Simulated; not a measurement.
# A defect in a wire: Nb wire along [110], 5 atoms a period, vacancy of one Nb, part 2 of 4

What does the defect do to the conductance?

DFT PBE, plane waves, PAW; relaxation of a wire's period (the session's first sound run).

So far. Step 2 (Relaxing the period): The cell's length comes to 4.160 Å with spin left out.

### Step 3. Bands of the perfect wire

This step: DFT PBE, plane waves, PAW; channels and complex bands of a perfect wire.

At the relaxed period the Bloch states of the perfect wire are found at each energy: those that move forward count the open channels, and those that decay describe how a disturbance dies away inside the wire itself. An energy step of 0.035 eV is under the 0.039 eV that the program asks for its thermal average at 300 K.

Contents of input.yaml:

```yaml
crystal:
  lattice:
    - [10.11, 0.0, 0.0]
    - [0.0, 11.481, 0.0]
    - [0.0, 0.0, 4.1596824824]
  atoms:
    - { symbol: Nb, position: [0.5, 0.500002042, 0.0] }
    - { symbol: Nb, position: [0.346637734, 0.500002042, 0.5] }
    - { symbol: Nb, position: [0.5, 0.326507498, 0.5] }
    - { symbol: Nb, position: [0.5, 0.673496586, 0.5] }
    - { symbol: Nb, position: [0.653362266, 0.500002042, 0.5] }
kpoints:
  mp_grid: { grid: [1, 1, 20] }
scf:
  occupations: { method: fermi_dirac, width: 0.05 }
hamiltonian:
  xc: pbe
output:
  transmission:
    e_range: [-1.26, 1.26]
    de: 0.035
    kmesh: [1, 1]
    reduced_basis: true
    leads: [[0, 0]]
basis:
  ecutwfc: "350 eV"
```

The run is started by

```console
dft run input.yaml --threads 4 --pin off --max-ram 16384MiB --backend cpu --events-out ev --progress --plain --runs-dir out
```

Numbers of over 12 decimals in the logs are rounded to 6 here.

The log of the run:

```text
Warning: basis.ecutwfc = 350 eV is below the records' recommended 420 eV, and the density's cutoff is lower with it unless basis.ecutrho_ratio is high enough to keep the records' density cutoff: compare with a run at a higher cutoff
[...]
Crystal: 5 atoms, lattice volume = 482.826 Å³
Basis set: ecut = 350 eV, 7201 PW (Γ)
Bands: 39, of which v1, the nominal top of the filled ones, is band 33 counted from 1 (32 counted from 0)
Symmetry: 8 space group operations
[...]
k-points: 11 of 20
[...]
SCF iter   1: F=—  HF=-22750.507032 eV  |F-HF|=—  |Δ(HF+E_count)|=         —  Δρ=8.24e-3  dr2=2.78e-1  ethr=1.77e-3  ⟨swp⟩=8.0  Hψ=1896  notcnv=0
[...]
SCF iter   9: F=-22750.505508 eV  HF=-22750.505508 eV  |F-HF|=1.26e-8  |Δ(HF+E_count)|=   3.99e-7  Δρ=2.32e-6  dr2=2.63e-8  ethr=1.54e-10  ⟨swp⟩=6.9  Hψ=1296  notcnv=0
SCF 1 converged in 9 iterations: F = -22750.505508 eV  dr2 = 2.63e-8
[...]
transmission: 5 of 30 steps passed
transmission: 10 of 30 steps passed
[...]
transmission: 30 of 30 steps passed
SCF converged after 9 iterations
Free energy (F): -22750.505508 eV
[...]
Internal energy: -22750.486791 eV  (E = F + TS)
E sigma→0 (E₀):  -22750.496150 eV
Entropy (-TS):   -0.018716 eV (-3.743 meV/atom)
Fermi energy:    0.722206 eV
[...]
--- Band table (eV; the first three rows and the last of 11) ---
  k-point 0: bands = [... 29 lower, -0.3384, -0.0026, 0.2386, 0.3096, 1.0368, 1.0973, 1.6900, 2.0726, ... 2 higher]
  k-point 1: bands = [... 29 lower, -0.3219, -0.0392, 0.1394, 0.3293, 1.0441, 1.2319, 1.7020, 2.0825, ... 2 higher]
  k-point 2: bands = [... 29 lower, -0.2713, -0.1307, -0.0408, 0.3828, 1.0650, 1.5277, 1.7304, 2.1076, ... 2 higher]
  k-point 10: bands = [... 29 lower, 0.0478, 0.4987, 1.1375, 1.2243, 1.2659, 1.3770, 1.5428, 1.8997, ... 2 higher]
--- Transmission ---
  basis      : 857 plane waves across, 5 finite elements along
  points     : 1, standing for a mesh of 1 x 1
  filling    : by the input's occupations and mesh, since the crystals that have channels conduct as metals do. If one of these is a semiconductor, that mesh has misplaced its level
  energies   : 73 from -1.260000 to 1.260000 eV about the Fermi level, 0.035000 eV apart; the leads are filled to 0.000000 eV, and channels, transmission and decay are at 0.000000 eV
  crystal 0  : Nb5, at the sites [0, 0], period 4.1597 Å: whole cells are its period
    offset         : up to 0.0000 Å between an atom of the period and one for which it stands
    filled         : 25.2 meV over the level at which it is neutral
    channels       : 2.000000e0 a spin
    conductance    : 1.3377e14 S/m² at 300 K; may be off by some 0.0 % by where its bands' edges are placed, 0.3 % from the distance to neutral
```

Run time: 95 s. Hardware: 4 threads of Arm Neoverse V1, shared host; peak memory 1.4 GiB; 5.6 min of CPU time.

In the SCF lines HF is the Harris–Foulkes energy and dr2 the Hartree energy of the density residual, in eV; the loop may stop once dr2 is under the threshold and the program's other checks hold. Hψ counts applications of the Hamiltonian.

This step gave:

```yaml
energy_at_zero_smearing: -22750.4961 eV
channels_at_the_energy_nearest_the_fermi_level_one_spin: 2
conductance_of_the_lead_as_this_run_defines_it: 2.004 G₀
band_gap: 0 eV
```

Open channels of the lead, one spin against energy, zero at the Fermi level:

```
energy (eV)  open channels of the lead, one spin
      -1.26                                    1
      -1.19                                    2
      -1.08                                    2
      -1.01                                    3
      -0.91                                    6
      -0.84                                    6
      -0.73                                    5
      -0.67                                    3
      -0.56                                    3
      -0.49                                    3
      -0.39                                    3
      -0.32                                    3
      -0.21                                    4
      -0.14                                    2
      -0.04                                    2
       0.00                                    2
       0.04                                    2
       0.14                                    2
       0.21                                    2
       0.32                                    3
       0.39                                    4
       0.49                                    3
       0.56                                    1
       0.67                                    2
       0.73                                    2
       0.84                                    3
       0.91                                    3
       1.01                                    6
       1.08                                    4
       1.19                                    3
       1.26                                    3
```

The slowest values at each energy, most degenerate partners merged, listed up to 1.5 1/Å. The Im kz of the slowest decaying states by energy, zero at the Fermi level:

```
energy (eV)  decay 1 (Å⁻¹)  decay 2 (Å⁻¹)  decay 3 (Å⁻¹)  decay 4 (Å⁻¹)
      -1.26         0.0343         0.0440         0.0919          0.104
      -1.16         0.0262          0.164          0.183          0.192
      -1.05         0.0792          0.144          0.183          0.215
      -0.94         0.0307          0.236          0.237          0.313
      -0.84          0.268          0.288          0.327          0.365
      -0.77         0.0326          0.301          0.313          0.316
      -0.67         0.0336         0.0924          0.165          0.256
      -0.56          0.107          0.146          0.185          0.195
      -0.46         0.0364          0.107          0.141          0.179
      -0.35         0.0716          0.164          0.173          0.203
      -0.24         0.0867         0.0976          0.184          0.220
      -0.14         0.0932         0.0974          0.204          0.233
      -0.04         0.0935          0.213          0.218          0.230
       0.00         0.0925          0.207          0.238          0.245
       0.04         0.0908          0.202          0.247          0.255
       0.14         0.0817          0.186          0.252          0.263
       0.24         0.0650          0.168          0.221          0.251
       0.35         0.0301          0.148          0.238          0.252
       0.46         0.0458          0.122          0.222          0.248
       0.56         0.0304         0.0484         0.0855          0.203
       0.67         0.0495         0.0746          0.179          0.228
       0.77         0.0359         0.0873          0.148          0.208
       0.84         0.0920          0.118          0.185          0.343
       0.94         0.0951         0.0957          0.302          0.335
       1.05         0.0254         0.0981          0.248          0.323
       1.16          0.104          0.151          0.205          0.305
       1.26         0.0230          0.114          0.164          0.177
```

By hand: the program gives 1.3377 × 10^14 S/m² over the cell's cross-section of 116.07 Å² = 1.161 × 10^-18 m², so one cell conducts 1.553 × 10^-4 S. Divided by G0 = 2e²/h = 7.748 × 10^-5 S this is 2.00 G0, a resistance of 6.44 kΩ.

At the computed energy nearest the Fermi level there are 2 channels a spin, and the thermal average gives 2.00 G₀.

### Step 4. Relaxation of the scattering region

This step: DFT PBE, plane waves, PAW; relaxation of a junction in a wire, ends held.

System of this step: Nb wire along [110], 5 atoms a period, vacancy of one Nb. The cell holds 34 atoms: 34 Nb. Its edges and angles: a = 10.110 Å, b = 11.481 Å, c = 29.118 Å, α = 90.0°, β = 90.0°, γ = 90.0°. Regions: held atoms, 20 atoms (20 Nb); free atoms, 14 atoms (14 Nb). Vacuum lies along a and b. The structure's axis is c.

14 atoms at the defect are free to relax, while 20 stay where the perfect wire has them, so that the ends still repeat as a lead. The cutoff is set under the files' recommended one to save time.

Contents of input.yaml:

```yaml
crystal:
  lattice:
    - [10.11, 0.0, 0.0]
    - [0.0, 11.481, 0.0]
    - [0.0, 0.0, 29.1177773771]
  atoms:
    - { symbol: Nb, position: [0.5, 0.500002042, 0.0] }
    - { symbol: Nb, position: [0.346637734, 0.500002042, 0.071428571] }
    - { symbol: Nb, position: [0.5, 0.326507498, 0.071428571] }
    - { symbol: Nb, position: [0.5, 0.673496586, 0.071428571] }
    - { symbol: Nb, position: [0.653362266, 0.500002042, 0.071428571] }
    - { symbol: Nb, position: [0.5, 0.500002042, 0.142857143] }
    - { symbol: Nb, position: [0.346637734, 0.500002042, 0.214285714] }
    - { symbol: Nb, position: [0.5, 0.326507498, 0.214285714] }
    - { symbol: Nb, position: [0.5, 0.673496586, 0.214285714] }
    - { symbol: Nb, position: [0.653362266, 0.500002042, 0.214285714] }
    - { symbol: Nb, position: [0.5, 0.500002042, 0.285714286] }
    - { symbol: Nb, position: [0.349605093, 0.504357063, 0.357142857], spin: 0.6 }
    - { symbol: Nb, position: [0.5, 0.326507498, 0.357142857] }
    - { symbol: Nb, position: [0.5, 0.673496586, 0.357142857] }
    - { symbol: Nb, position: [0.653362266, 0.500002042, 0.357142857] }
    - { symbol: Nb, position: [0.346637734, 0.500002042, 0.5] }
    - { symbol: Nb, position: [0.5, 0.326507498, 0.5] }
    - { symbol: Nb, position: [0.5, 0.673496586, 0.5] }
    - { symbol: Nb, position: [0.653362266, 0.500002042, 0.5] }
    - { symbol: Nb, position: [0.5, 0.500002042, 0.571428571] }
    - { symbol: Nb, position: [0.346637734, 0.500002042, 0.642857143] }
    - { symbol: Nb, position: [0.5, 0.326507498, 0.642857143] }
    - { symbol: Nb, position: [0.5, 0.673496586, 0.642857143] }
    - { symbol: Nb, position: [0.653362266, 0.500002042, 0.642857143] }
    - { symbol: Nb, position: [0.5, 0.500002042, 0.714285714] }
    - { symbol: Nb, position: [0.346637734, 0.500002042, 0.785714286] }
    - { symbol: Nb, position: [0.5, 0.326507498, 0.785714286] }
    - { symbol: Nb, position: [0.5, 0.673496586, 0.785714286] }
    - { symbol: Nb, position: [0.653362266, 0.500002042, 0.785714286] }
    - { symbol: Nb, position: [0.5, 0.500002042, 0.857142857] }
    - { symbol: Nb, position: [0.346637734, 0.500002042, 0.928571429] }
    - { symbol: Nb, position: [0.5, 0.326507498, 0.928571429] }
    - { symbol: Nb, position: [0.5, 0.673496586, 0.928571429] }
    - { symbol: Nb, position: [0.653362266, 0.500002042, 0.928571429] }
magnetization:
  spin_polarized: true
kpoints:
  mp_grid: { grid: [1, 1, 1] }
scf:
  occupations: { method: fermi_dirac, width: 0.1 }
hamiltonian:
  xc: pbe
relax:
  constraints:
    - { sites: [0, 1, 2, 3, 4, 5, 6, 7, 8, 9, 24, 25, 26, 27, 28, 29, 30, 31, 32, 33] }
  f_tol: 0.06
  max_steps: 35
basis:
  ecutwfc: "350 eV"
```

The log of the run:

```text
Warning: basis.ecutwfc = 350 eV is below the records' recommended 420 eV, and the density's cutoff is lower with it unless basis.ecutrho_ratio is high enough to keep the records' density cutoff: compare with a run at a higher cutoff
Engine: dft, aarch64-unknown-linux-gnu
Pseudopotentials: kind: paw
Pseudopotential: Nb, paw, valence charge 13, recommended cutoff 420 eV (normal), Nb.paw
Functional definition: PBE
  parameter kappa = 0.804
  parameter beta = 0.066725
  exchange = pbe_x(kappa = kappa, mu = beta*pi^2/3)
  correlation = pbe_c(beta = beta)
Crystal: 34 atoms, lattice volume = 3379.785 Å³
Basis set: ecut = 350 eV, 50281 PW (Γ), exchange–correlation on 128×144×360 points (8 copies of the dense FFT grid, shifted against one another)
Bands: 266, of which v1, the nominal top of the filled ones, is band 221 counted from 1 (220 counted from 0)
Symmetry: 1 space group operations
Space group: P1 (ITA 1), of the structure as read, at distance tolerance 1.5e-4 Å
Magnetic group: BNS 1.1 (UNI 1), of the structure as read, at distance tolerance 1.5e-4 Å
k-points: 1
Non-local potential: Nb, projectors of the file, l = 0: 3, l = 1: 2, l = 2: 2, l = 3: 1
PAW form: soft (Blöchl's): semilocal exchange-correlation on the pseudo side does not see the compensation charge
PAW one-centre angular grid: Nb, 590 points (default); XC on 64 Gauss nodes
Initial density: superposition of atomic densities (neutral atoms: chi_scale 0, normalization atom)
Starting moments: Σ|m| = 0.6 μB on 1 of 34 sites
Initial wavefunctions: pseudopotential atomic-orbital guess
Functional: x = pbe(κ = 0.804, μ = 0.219515), c = pbe(β = 0.066725)
SCF iter   1: F=—  HF=-154755.580049 eV  |F-HF|=—  |Δ(HF+E_count)|=         —  Δρ=2.27e-2 (↑2.27e-2 ↓2.27e-2)  dr2=3.40e2  dr2_m=1.91e-2  M=0.291 μB ∫|m|=0.474 μB  β_m=0.30  ethr=3.10e-3  ⟨swp⟩=8.0  Hψ=2188  notcnv=0
Mixer restart at iter 1: flushing history
preconditioner: auto → LDOS  [metal: Δε(μ)=0.049 eV  Ē_g=3.532 eV  σ=0.100 eV  W_gap=0.12  n_scr=410 (ndim 8)  ℏωp=8.3 eV  f_vac=0.585  D(μ)=21.53/eV (n_scr^D=72)]
spin=Collinear: LDOS preconditioning applied to the charge; magnetization (m = ρ↑ − ρ↓) channel mixes plain (no charge-response kernel on spin).
SCF iter   2: F=—  HF=-154706.194480 eV  |F-HF|=—  |Δ(HF+E_count)|=    4.94e1  Δρ=1.17e-2 (↑1.17e-2 ↓1.16e-2)  dr2=4.46e1  dr2_m=1.20e-2  M=0.216 μB ∫|m|=0.442 μB  β_m=0.37  ethr=3.10e-3  ⟨swp⟩=9.5  Hψ=1846  notcnv=0
SCF iter   3: F=—  HF=-154699.723287 eV  |F-HF|=—  |Δ(HF+E_count)|=    6.47e0  Δρ=5.97e-3 (↑5.97e-3 ↓5.92e-3)  dr2=8.33e0  dr2_m=5.46e-3  M=0.186 μB ∫|m|=0.394 μB  β_m=0.52  ethr=3.10e-3  ⟨swp⟩=11.5  Hψ=1991  notcnv=0
[...]
relax step  30: F+E_penalty+E_count = -154704.17490282 eV  Δ(F+E_penalty+E_count) = -6.802e-2 eV  max|allowed force component| = 3.728e-1 eV/Å  Δτ_max = 0.1954 Å  (8 SCF iters, dr2 threshold 5.27e-5 eV, accepted)
relax step  35: F+E_penalty+E_count = -154704.42770881 eV  Δ(F+E_penalty+E_count) = -3.635e-2 eV  max|allowed force component| = 1.845e-1 eV/Å  Δτ_max = 0.2000 Å  (15 SCF iters, accepted)
Step failed. What follows is not a result of the run: it is the report of the last solve that finished, which converged after 15 SCF iterations.
Magnetization: -0.0003 μB (220.9998 up, 221.0002 down)
Absolute magnetization: 0.0007 μB (∫|ρ↑−ρ↓|, with the PAW one-centre terms)
Spin contamination: 0.0000 ħ² per cell (⟨S²⟩ above its minimum at these occupations)
Per-site moments (μB) at R_I (Å): [(2.2183552833518134e-5, 1.070099), (-1.9405808809325424e-6, 1.041238), (1.5926899882261776e-6, 1.041238), (8.013913025053067e-7, 1.041238), (-3.532545805326096e-6, 1.041238), (-4.396367722698489e-6, 1.070099), (6.299593046200389e-6, 1.041238), (-2.152357793370123e-5, 1.041238), (2.190558129895104e-6, 1.041238), (1.656536131507942e-5, 1.041238), (-0.000100329, 1.100287), (-3.15784811 [...]
Free energy (F): -154704.427709 eV
Harris-Foulkes:  -154704.427709 eV  (|F-HF|=1.92e-9)
Internal energy: -154703.313875 eV  (E = F + TS)
E sigma→0 (E₀):  -154703.870792 eV
Entropy (-TS):   -1.113833 eV (-32.760 meV/atom)
Fermi energy:    0.618627 eV
--- Per-component energies (eV) ---
  E_band       = -9932.492108
  E_kinetic    = 13400.167077
  E_local      = -131822.499983  (includes V_loc(G=0)·N_el)
  E_nonlocal   = 4180.701469
  E_hartree    = 57579.567229
  E_xc         = -5902.559553
  E_vxc        = -7150.102986  (∫ρ·V_xc dr)
  E_paw        = -104525.091897  (= ΣΔE_a)
  E_vpaw       = -3699.892726  (= ΣTr[D̂ρ^β])
  E_aug_tail   = 0.000096  (compensation charges beyond the density's cutoff)
  E_ewald      = 12386.401688
  E_smearing   = -1.113833  (= −TS)
  E_closure    = -0.000000  (closes the sum)
  Σ components = -154704.427709   (vs F -154704.427709, Δ=0.00e0)
--- Forces (eV/Å), atoms counted from 1 ---
  atom   1  Nb     0.04994034     0.04130086     0.01848991
  atom   2  Nb     0.00270080    -0.03475227    -0.01833329
  atom   3  Nb     0.01221181    -0.05155109    -0.01173301
  atom   4  Nb    -0.02449584     0.05263063     0.00078908
  atom   5  Nb    -0.02717409     0.00132275    -0.05006677
  atom   6  Nb    -0.09569045    -0.01540427    -0.08539123
  atom   7  Nb     0.73247266    -0.00960369     0.55732147
  atom   8  Nb    -0.02553693     0.27970201     0.04207140
[...]
atom  31  Nb    -0.02248001     0.00294397    -0.04477504
  atom  32  Nb    -0.06099041    -0.07142773    -0.00434656
  atom  33  Nb     0.04678333     0.07322014     0.04369123
  atom  34  Nb    -0.00525273    -0.01839663     0.00367446
  max |Σ_I F_I| component: 5.64e-5 eV/Å
End of that report.
Error: geometry relaxation did not converge after 35 steps: max|allowed force component| = 1.84e-1 eV/Å (threshold 6.0e-2). Raise `relax.max_steps` over both its present limit and 35, loosen `relax.f_tol`, or start from a geometry closer to equilibrium. Where this run's directory can be resumed (`checkpoint.write`), a resume goes on for up to `relax.max_steps` more
```

The job ended after 19 min (4 threads; peak memory 3.6 GiB).

The run stopped before the relaxation met all its tests.

The program's message: “Error: geometry relaxation did not converge after 35 steps: max|allowed force component| = 1.84e-1 eV/Å (threshold 6.0e-2). Raise `relax.max_steps` over both its present limit and 35, loosen `relax.f_ …”

[end of part 2 of 4]

[Logs are printed without paths, hosts, clocks, repeated set-up lines and the standing remarks that a program may print on its own settings, such as how far it seeks lower states.]

[Hosts, paths, dates, database ids (printed as entryN), source tags and the programs' standing remarks are cut or masked in the printed files.]
